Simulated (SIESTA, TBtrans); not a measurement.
## Green-function transport: 2 layers of MgO(001) between Fe(100) leads (relaxed at zero bias, lead layers held)

Which level of theory is enough for the transmission of 2 layers of MgO(001) between Fe(100) leads (relaxed at zero bias, lead layers held)? The current runs along the third cell vector; the first and last atoms are layers of the leads.

Main program and level: SIESTA 5.4.2 and TBtrans 5.4.2; PBE, numerical atomic orbitals (DZP), PseudoDojo norm-conserving files converted to PSML; other levels are named step by step, in the first sound run; inputs show where later runs differ.

Report form: the programs' logs are mostly left out.

### 1. Starting point

The cell holds 20 atoms: 16 Fe, 2 O and 2 Mg. Its edges and angles: a = 2.830 Å, b = 2.830 Å, c = 27.645 Å, α = 90.0°, β = 90.0°, γ = 90.0°. Regions: left electrode layer, 6 atoms (6 Fe); scattering region, 8 atoms (4 Fe, 2 O and 2 Mg); right electrode layer, 6 atoms (6 Fe). The structure's axis is c.

### 2. Relaxing the channel

Contact distances set the coupling to the leads, so they are relaxed before any transport step; the lead layers are held so that they stay copies of the electrode cell.

RELAX.fdf reads:

```
SystemLabel RELAX
NumberOfAtoms 20
NumberOfSpecies 3
%block ChemicalSpeciesLabel
  1 26 Fe
  2 8 O
  3 12 Mg
%endblock ChemicalSpeciesLabel
LatticeConstant 1.0 Ang
%block LatticeVectors
  2.830000 0.000000 0.000000
  0.000000 2.830000 0.000000
  0.000000 0.000000 27.645000
%endblock LatticeVectors
AtomicCoordinatesFormat Ang
%block AtomicCoordinatesAndAtomicSpecies
  0.000000 0.000000 0.707500 1
  1.415000 1.415000 2.122500 1
  0.000000 0.000000 3.537500 1
  1.415000 1.415000 4.952500 1
  0.000000 0.000000 6.367500 1
  1.415000 1.415000 7.782500 1
  0.000000 0.000000 9.197500 1
  1.415000 1.415000 10.612500 1
  1.415000 1.415000 12.772500 2
  0.000000 0.000000 12.772500 3
  0.000000 0.000000 14.872500 2
  1.415000 1.415000 14.872500 3
  0.000000 0.000000 17.032500 1
  1.415000 1.415000 18.447500 1
  0.000000 0.000000 19.862500 1
  1.415000 1.415000 21.277500 1
  0.000000 0.000000 22.692500 1
  1.415000 1.415000 24.107500 1
  0.000000 0.000000 25.522500 1
  1.415000 1.415000 26.937500 1
%endblock AtomicCoordinatesAndAtomicSpecies
%block DM.InitSpin
  1 2.50
  2 2.50
  3 2.50
  4 2.50
  5 2.50
  6 2.50
  7 2.50
  8 2.50
  13 2.50
  14 2.50
  15 2.50
  16 2.50
  17 2.50
  18 2.50
  19 2.50
  20 2.50
%endblock DM.InitSpin
XC.Functional GGA
XC.Authors PBE
PAO.BasisSize DZP
PAO.EnergyShift 0.01 Ry
PAO.SplitNorm 0.15
Mesh.Cutoff 200 Ry
ElectronicTemperature 1200 K
Spin polarized
MaxSCFIterations 100
SCF.MustConverge false
SCF.DM.Tolerance 0.001
SCF.H.Tolerance 0.01 eV
SCF.Mixer.Method Pulay
SCF.Mixer.Weight 0.1
SCF.Mixer.History 8
WriteMullikenPop 1
%block kgrid.MonkhorstPack
  4 0 0 0.0
  0 4 0 0.0
  0 0 1 0.0
%endblock kgrid.MonkhorstPack
Diag.ParallelOverK true
MD.TypeOfRun Broyden
MD.Steps 14
MD.MaxForceTol 0.1 eV/Ang
MD.MaxDispl 0.15 Ang
Geometry.Must.Converge false
WriteForces true
WriteMDXmol true
%block Geometry.Constraints
  atom [1 -- 6]
  atom [15 -- 20]
%endblock Geometry.Constraints
```

The run is started by

```bash
$ OMP_NUM_THREADS=1 mpirun -n 4 siesta RELAX.fdf > relax.out
```

Run time: 27 min. Hardware: 4 MPI ranks of Intel Xeon Platinum 8259CL at 2.50GHz (Skylake/Cascade Lake), shared host; peak memory 1.1 GiB.

The steps of the relaxation:

```
step  energy less that of the first step (eV)
   1                                   0.0000
   2                                  -0.0483
   3                                  -0.0816
   4                                  -0.0473
   5                                  -0.0890
   6                                  -0.0428
   7                                  -0.0874
   8                                  -0.1101
   9                                  -0.1104
  10                                  -0.1107
  11                                  -0.1106
  12                                  -0.1111
  13                                  -0.1114
  14                                  -0.1110
```

The atoms that moved most (Å):

```
atom     dx     dy      dz  length
Mg12  0.000  0.000   0.090   0.090
 Fe8  0.000  0.000  -0.090   0.090
Fe13  0.000  0.000   0.090   0.090
Mg10  0.000  0.000  -0.089   0.089
  O9  0.000  0.000  -0.028   0.028
 O11  0.000  0.000   0.027   0.027
```

Final coordinates:

```cif
data_structure
_symmetry_space_group_name_H-M 'P 1'
_symmetry_Int_Tables_number 1
_cell_length_a 2.8300
_cell_length_b 2.8300
_cell_length_c 27.6450
_cell_angle_alpha 90.000
_cell_angle_beta 90.000
_cell_angle_gamma 90.000
_cell_volume 221.41
loop_
_atom_site_label
_atom_site_type_symbol
_atom_site_fract_x
_atom_site_fract_y
_atom_site_fract_z
_atom_site_occupancy
Fe1 Fe 0.00000 0.00000 0.02559 1
Fe2 Fe 0.50000 0.50000 0.07678 1
Fe3 Fe 0.00000 0.00000 0.12796 1
Fe4 Fe 0.50000 0.50000 0.17915 1
Fe5 Fe 0.00000 0.00000 0.23033 1
Fe6 Fe 0.50000 0.50000 0.28152 1
Fe7 Fe 0.00000 0.00000 0.33256 1
Fe8 Fe 0.50000 0.50000 0.38062 1
O9 O 0.50000 0.50000 0.46101 1
Mg10 Mg 0.00000 0.00000 0.45879 1
O11 O 0.00000 0.00000 0.53896 1
Mg12 Mg 0.50000 0.50000 0.54125 1
Fe13 Fe 0.00000 0.00000 0.61937 1
Fe14 Fe 0.50000 0.50000 0.66745 1
Fe15 Fe 0.00000 0.00000 0.71848 1
Fe16 Fe 0.50000 0.50000 0.76967 1
Fe17 Fe 0.00000 0.00000 0.82085 1
Fe18 Fe 0.50000 0.50000 0.87204 1
Fe19 Fe 0.00000 0.00000 0.92322 1
Fe20 Fe 0.50000 0.50000 0.97441 1
```

Numbers from this step:

```yaml
free_energy: -58688.3231 eV
fermi_energy: -4.347 eV
orbitals: 348
largest_force_component_on_a_free_atom: 0.0827 eV/Å
geometry_steps: 15
```

Mulliken moment by atom:

```
atom  Mulliken moment (μB)
 Fe1                  2.20
 Fe2                  2.20
 Fe3                  2.20
 Fe4                  2.19
 Fe5                  2.18
 Fe6                  2.31
 Fe7                  2.31
 Fe8                  2.89
  O9                  0.04
Mg10                 -0.05
 O11                  0.04
Mg12                 -0.05
Fe13                  2.89
Fe14                  2.31
Fe15                  2.31
Fe16                  2.18
Fe17                  2.19
Fe18                  2.20
Fe19                  2.20
Fe20                  2.20
```

The path lists 14 of the run's 15 geometries; the energy of the last one is missing from the table. From the first geometry to the last the energy changes by -0.116 eV.

### 3. Bulk run of the lead

This step: PBE, numerical atomic orbitals (DZP), PseudoDojo norm-conserving files converted to PSML; periodic bulk run (SIESTA 5.4.2).

System of this step: principal layer of the lead. The cell holds 6 atoms: 6 Fe. Its edges and angles: a = 2.830 Å, b = 2.830 Å, c = 8.490 Å, α = 90.0°, β = 90.0°, γ = 90.0°. The structure's axis is c.

The half-infinite leads enter through self-energies, which come from the Hamiltonian of one bulk principal layer. This run also gives the lead's Fermi level, to which the junction is matched.

ELEC.fdf reads:

```
SystemLabel ELEC
NumberOfAtoms 6
NumberOfSpecies 3
%block ChemicalSpeciesLabel
  1 26 Fe
  2 8 O
  3 12 Mg
%endblock ChemicalSpeciesLabel
LatticeConstant 1.0 Ang
%block LatticeVectors
  2.830000 0.000000 0.000000
  0.000000 2.830000 0.000000
  0.000000 0.000000 8.490000
%endblock LatticeVectors
AtomicCoordinatesFormat Ang
%block AtomicCoordinatesAndAtomicSpecies
  0.000000 0.000000 0.707500 1
  1.415000 1.415000 2.122500 1
  0.000000 0.000000 3.537500 1
  1.415000 1.415000 4.952500 1
  0.000000 0.000000 6.367500 1
  1.415000 1.415000 7.782500 1
%endblock AtomicCoordinatesAndAtomicSpecies
%block DM.InitSpin
  1 2.50
  2 2.50
  3 2.50
  4 2.50
  5 2.50
  6 2.50
%endblock DM.InitSpin
XC.Functional GGA
XC.Authors PBE
PAO.BasisSize DZP
PAO.EnergyShift 0.01 Ry
PAO.SplitNorm 0.15
Mesh.Cutoff 300 Ry
ElectronicTemperature 300 K
Spin polarized
MaxSCFIterations 200
SCF.MustConverge true
SCF.DM.Tolerance 0.0001
SCF.H.Tolerance 0.001 eV
SCF.Mixer.Method Pulay
SCF.Mixer.Weight 0.05
SCF.Mixer.History 10
WriteMullikenPop 1
%block kgrid.MonkhorstPack
  10 0 0 0.0
  0 10 0 0.0
  0 0 12 0.0
%endblock kgrid.MonkhorstPack
Diag.ParallelOverK true
TS.HS.Save true
TS.DE.Save true
```

The run is started by

```bash
$ OMP_NUM_THREADS=1 mpirun -n 4 siesta ELEC.fdf > periodic.lead.out
```

It took 78 s on 4 MPI ranks; peak memory 0.81 GiB.

Numbers from this step:

```
free energy                                    : -20457.9843 eV
Fermi energy                                   : -4.722 eV
orbitals                                       : 114
largest coupling past the next principal layer : 0 eV
```

Mulliken moment by atom:

```
atom  Mulliken moment (μB)
 Fe1                  2.23
 Fe2                  2.23
 Fe3                  2.23
 Fe4                  2.23
 Fe5                  2.23
 Fe6                  2.23
```

SIESTA lists orbital radii in bohr. The longest on the lead's atoms, 6.58 bohr, is 3.48 Å, so two such orbitals overlap up to 6.96 Å; the nearest atoms of layers two apart are 10.11 Å apart. The projectors of the pseudopotentials let the Hamiltonian reach a little farther than the overlap.

A principal layer may touch only the next one. The stored Hamiltonian has no element past the next layer.

### 4. The junction at zero bias, case PBE, DZP, periodic

This step: PBE, numerical atomic orbitals (DZP), PseudoDojo norm-conserving files converted to PSML; periodic run of the junction (SIESTA 5.4.2).

System of this step: 2 layers of MgO(001) between Fe(100) leads as built, then relaxed. The cell holds 20 atoms: 16 Fe, 2 O and 2 Mg. Cell: a = 2.830 Å, b = 2.830 Å, c = 27.645 Å, α = 90.0°, β = 90.0°, γ = 90.0°. Regions: left electrode layer, 6 atoms (6 Fe); scattering region, 8 atoms (4 Fe, 2 O and 2 Mg); right electrode layer, 6 atoms (6 Fe). The structure's axis is c.

The junction runs as a periodic cell, and its Hamiltonian is saved for the transmission.

DEV.fdf reads:

```
SystemLabel DEV
NumberOfAtoms 20
NumberOfSpecies 3
%block ChemicalSpeciesLabel
  1 26 Fe
  2 8 O
  3 12 Mg
%endblock ChemicalSpeciesLabel
LatticeConstant 1.0 Ang
%block LatticeVectors
  2.830000 0.000000 0.000000
  0.000000 2.830000 0.000000
  0.000000 0.000000 27.645000
%endblock LatticeVectors
AtomicCoordinatesFormat Ang
%block AtomicCoordinatesAndAtomicSpecies
  0.000000 0.000000 0.707500 1
  1.415000 1.415000 2.122500 1
  0.000000 0.000000 3.537500 1
  1.415000 1.415000 4.952500 1
  0.000000 0.000000 6.367500 1
  1.415000 1.415000 7.782500 1
  0.000000 0.000000 9.193637 1
  1.415000 1.415000 10.522327 1
  1.415000 1.415000 12.744628 2
  0.000000 0.000000 12.683281 3
  -0.000000 0.000000 14.899621 2
  1.415000 1.415000 14.962882 3
  0.000000 0.000000 17.122607 1
  1.415000 1.415000 18.451752 1
  0.000000 0.000000 19.862500 1
  1.415000 1.415000 21.277500 1
  0.000000 0.000000 22.692500 1
  1.415000 1.415000 24.107500 1
  0.000000 0.000000 25.522500 1
  1.415000 1.415000 26.937500 1
%endblock AtomicCoordinatesAndAtomicSpecies
%block DM.InitSpin
  1 2.50
  2 2.50
  3 2.50
  4 2.50
  5 2.50
  6 2.50
  7 2.50
  8 2.50
  13 2.50
  14 2.50
  15 2.50
  16 2.50
  17 2.50
  18 2.50
  19 2.50
  20 2.50
%endblock DM.InitSpin
XC.Functional GGA
XC.Authors PBE
PAO.BasisSize DZP
PAO.EnergyShift 0.01 Ry
PAO.SplitNorm 0.15
Mesh.Cutoff 300 Ry
ElectronicTemperature 300 K
Spin polarized
MaxSCFIterations 200
SCF.MustConverge true
SCF.DM.Tolerance 0.0001
SCF.H.Tolerance 0.001 eV
SCF.Mixer.Method Pulay
SCF.Mixer.Weight 0.05
SCF.Mixer.History 10
WriteMullikenPop 1
%block kgrid.MonkhorstPack
  10 0 0 0.0
  0 10 0 0.0
  0 0 2 0.0
%endblock kgrid.MonkhorstPack
%block TS.Elecs
  Left
  Right
%endblock TS.Elecs
%block TS.Elec.Left
  HS ELEC.TSHS
  DM-init bulk
  chemical-potential Left
  semi-inf-direction -A3
  electrode-position 1
  bulk true
  Eta 0.0001 eV
  Out-of-core true
  tbt.Out-of-core false
%endblock TS.Elec.Left
%block TS.Elec.Right
  HS ELEC.TSHS
  DM-init bulk
  chemical-potential Right
  semi-inf-direction +A3
  electrode-position end -1
  bulk true
  Eta 0.0001 eV
  Out-of-core true
  tbt.Out-of-core false
%endblock TS.Elec.Right
%block TS.ChemPots
  Left
  Right
%endblock TS.ChemPots
%block TS.ChemPot.Left
  mu V/2
  contour.eq
    begin
      C-Left
      T-Left
    end
%endblock TS.ChemPot.Left
%block TS.Contour.C-Left
  part circle
  from -110.0 eV + V/2 to -10 kT + V/2
  points 40
  method g-legendre
%endblock TS.Contour.C-Left
%block TS.Contour.T-Left
  part tail
  from prev to inf
  points 10
  method g-fermi
%endblock TS.Contour.T-Left
%block TS.ChemPot.Right
  mu -V/2
  contour.eq
    begin
      C-Right
      T-Right
    end
%endblock TS.ChemPot.Right
%block TS.Contour.C-Right
  part circle
  from -110.0 eV - V/2 to -10 kT - V/2
  points 40
  method g-legendre
%endblock TS.Contour.C-Right
%block TS.Contour.T-Right
  part tail
  from prev to inf
  points 10
  method g-fermi
%endblock TS.Contour.T-Right
TS.Elecs.Neglect.Principal true
TS.Contours.Eq.Pole 2.5 eV
%block TS.Contours.nEq
  neq
%endblock TS.Contours.nEq
%block TS.Contour.nEq.neq
  part line
  from -|V|/2 - 5 kT to |V|/2 + 5 kT
  delta 0.02 eV
  method mid-rule
%endblock TS.Contour.nEq.neq
Diag.ParallelOverK true
SaveElectrostaticPotential true
DM.UseSaveDM true
SolutionMethod diagon
TS.HS.Save true
```

The run is started by

```bash
$ OMP_NUM_THREADS=1 mpirun -n 4 siesta DEV.fdf > periodic.scf0.out
```

Elapsed: 12 min, on 4 MPI ranks; peak memory 1.1 GiB.

This step gave:

| Item | Value |
| --- | --- |
| free energy | -58688.4698 eV |
| Fermi energy | -4.436 eV |
| orbitals | 348 |

Mulliken moment by atom:

```
atom  Mulliken moment (μB)
 Fe1                  2.20
 Fe2                  2.22
 Fe3                  2.24
 Fe4                  2.25
 Fe5                  2.29
 Fe6                  2.40
 Fe7                  2.36
 Fe8                  2.98
  O9                  0.04
Mg10                 -0.06
 O11                  0.04
Mg12                 -0.06
Fe13                  2.98
Fe14                  2.36
Fe15                  2.40
Fe16                  2.29
Fe17                  2.25
Fe18                  2.24
Fe19                  2.22
Fe20                  2.20
```

This run is periodic; the leads' self-energies come in only at the next step.

(Continued in part 2 of 2.)

[Logs are printed without paths, hosts, clocks, repeated set-up lines and the standing remarks that a program may print on its own settings, such as how far it seeks lower states.]

[Hosts, paths, dates, database ids (printed as entryN), source tags and the programs' standing remarks are cut or masked in the printed files.]
